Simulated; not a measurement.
Entries from a set of simulations; values are calculated unless marked as measured.

```cif
data_ta
_symmetry_space_group_name_H-M 'P 1'
_symmetry_Int_Tables_number 1
_cell_length_a 13.4400
_cell_length_b 13.4400
_cell_length_c 3.1569
_cell_angle_alpha 90.000
_cell_angle_beta 90.000
_cell_angle_gamma 90.000
_cell_volume 570.25
loop_
_atom_site_label
_atom_site_type_symbol
_atom_site_fract_x
_atom_site_fract_y
_atom_site_fract_z
_atom_site_occupancy
Ta1 Ta 0.37375 0.26201 0.00000 1
Ta2 Ta 0.37659 0.50000 0.00000 1
Ta3 Ta 0.37375 0.73799 0.00000 1
Ta4 Ta 0.62625 0.26201 0.00000 1
Ta5 Ta 0.62341 0.50000 0.00000 1
Ta6 Ta 0.62625 0.73799 0.00000 1
Ta7 Ta 0.26201 0.37375 0.50000 1
Ta8 Ta 0.26201 0.62625 0.50000 1
Ta9 Ta 0.50000 0.37659 0.50000 1
Ta10 Ta 0.50000 0.62341 0.50000 1
Ta11 Ta 0.73799 0.37375 0.50000 1
Ta12 Ta 0.73799 0.62625 0.50000 1
_calc_subject 'Ta wire along [100], 12 atoms a period: bands along the axis'
_calc_method 'DFT PBE, plane waves, PAW; relaxation of a wire's period; PAW set soft_1 (and 1 further level or step)'
_calc_program 'unnamed code'
_calc_settings_of_one_run 'cutoff 420 eV, 1×1×25 k-mesh, Fermi-Dirac occupations, smearing width 0.05 eV, PAW set soft 1'
_calc_cost '2 runs, 2.7 min in all on 4 threads of Arm Neoverse V1, shared host (the runs of this entry)'
_calc_notes 'Values taken over the cell’s volume include its vacuum. Spin-orbit coupling is left out. Spin-orbit coupling is left out, which matters for the bands of heavy atoms.'
_calc_cell_length_pbe '3.157 Å'
_calc_ballistic_conductance_by_band_crossings_a_lower_bound_pbe '12 G₀'
```

[Logs are printed without paths, hosts, clocks, repeated set-up lines and the standing remarks that a program may print on its own settings, such as how far it seeks lower states.]

[Hosts, paths, dates, database ids (printed as entryN), source tags and the programs' standing remarks are cut or masked in the printed files.]
